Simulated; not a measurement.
# 1T-PbClBr monolayer: dipole of the cell against applied field, fitted and tested on a withheld row

System: 1T-PbClBr monolayer, 1 Br, 1 Pb and 1 Cl in the cell. Cell as run: a = 4.361, b = 4.361, c = 21.224 Å, angles 90.0, 90.0, 120.0°, 3 atoms. From the study “1T-PbClBr monolayer in a perpendicular field”.

Method: plane-wave DFT, PBE-D3(BJ), built-in PAW; response to a field along the normal, atoms held. The program's warnings: xc potential rough in thin density. Semilocal functionals give gaps that are too small, and excitons are not included. Spin-orbit coupling is left out, which matters for the bands of elements this heavy.

Computed values, one withheld:

```
applied field (V/Å)  dipole of the cell (e·Å)
               -0.2                   -0.0876
               -0.1                         ?
                  0                   -0.0074
                0.1                    0.0328
                0.2                    0.0729
               0.35                    0.1332
```

Q: Fit the rows given and predict the dipole of the cell at applied field = -0.1 V/Å.

**Law.** In a weak field the induced dipole is proportional to the field, so the points should lie on a straight line whose intercept is the permanent dipole. In symbols, p = c0 + c1 F, with dipole of the cell in e·Å.

**Fit.** Least squares on 5 rows: the means are 0.09 for F and 0.02878 for the value; the sums about the means are Sxx = 0.172 and Sxy = 0.069049. So c1 = Sxy/Sxx = 0.401448 and c0 = 0.02878 − c1 × 0.09 = -0.0073503.

```
applied field (V/Å)  computed       fit  computed − fit
               -0.2   -0.0876  -0.08764         0.00004
                  0   -0.0074  -0.00735        -0.00005
                0.1    0.0328   0.03279         0.00001
                0.2    0.0729   0.07294        -0.00004
               0.35    0.1332   0.13316         0.00004
```

The slope, 0.401 e Å²/V, is the response of the cell; times 14.40 eV Å it is a polarisability volume α of 5.78 Å³. Over the cell's area of 16.47 Å², 4πα/A = 4.41 Å, which in a slab model is d (1 − 1/ε).

**Prediction.** At applied field = -0.1 V/Å the law predicts -0.04750 e·Å. The computed value is -0.0475 e·Å, within one unit of its last digit of the prediction. The row lies between fitted rows, so this is an interpolation. The miss is of the size of the rounding of the printed values.

Measured cost of this study's runs, whether or not they are used above (PBE-D3(BJ), PbBrCl, 3 atoms, k-mesh 18×18×1, cutoff 420 eV), all on 2 threads of Arm Neoverse V1, shared host:

| run | runs | wall time |
| --- | --- | --- |
| SCF, bands and DOS | 2 | 30 to 32 s each |
| SCF and bands | 4 | 23 s each |

[Logs are printed without paths, hosts, clocks, repeated set-up lines and the standing remarks that a program may print on its own settings, such as how far it seeks lower states.]

[Hosts, paths, dates, database ids (printed as entryN), source tags and the programs' standing remarks are cut or masked in the printed files.]

[Maps of the electrostatic potential energy from the program leave out the sawtooth potential of an applied field or a dipole correction, so their vacuum need not be flat; planar profiles and work functions include it.]
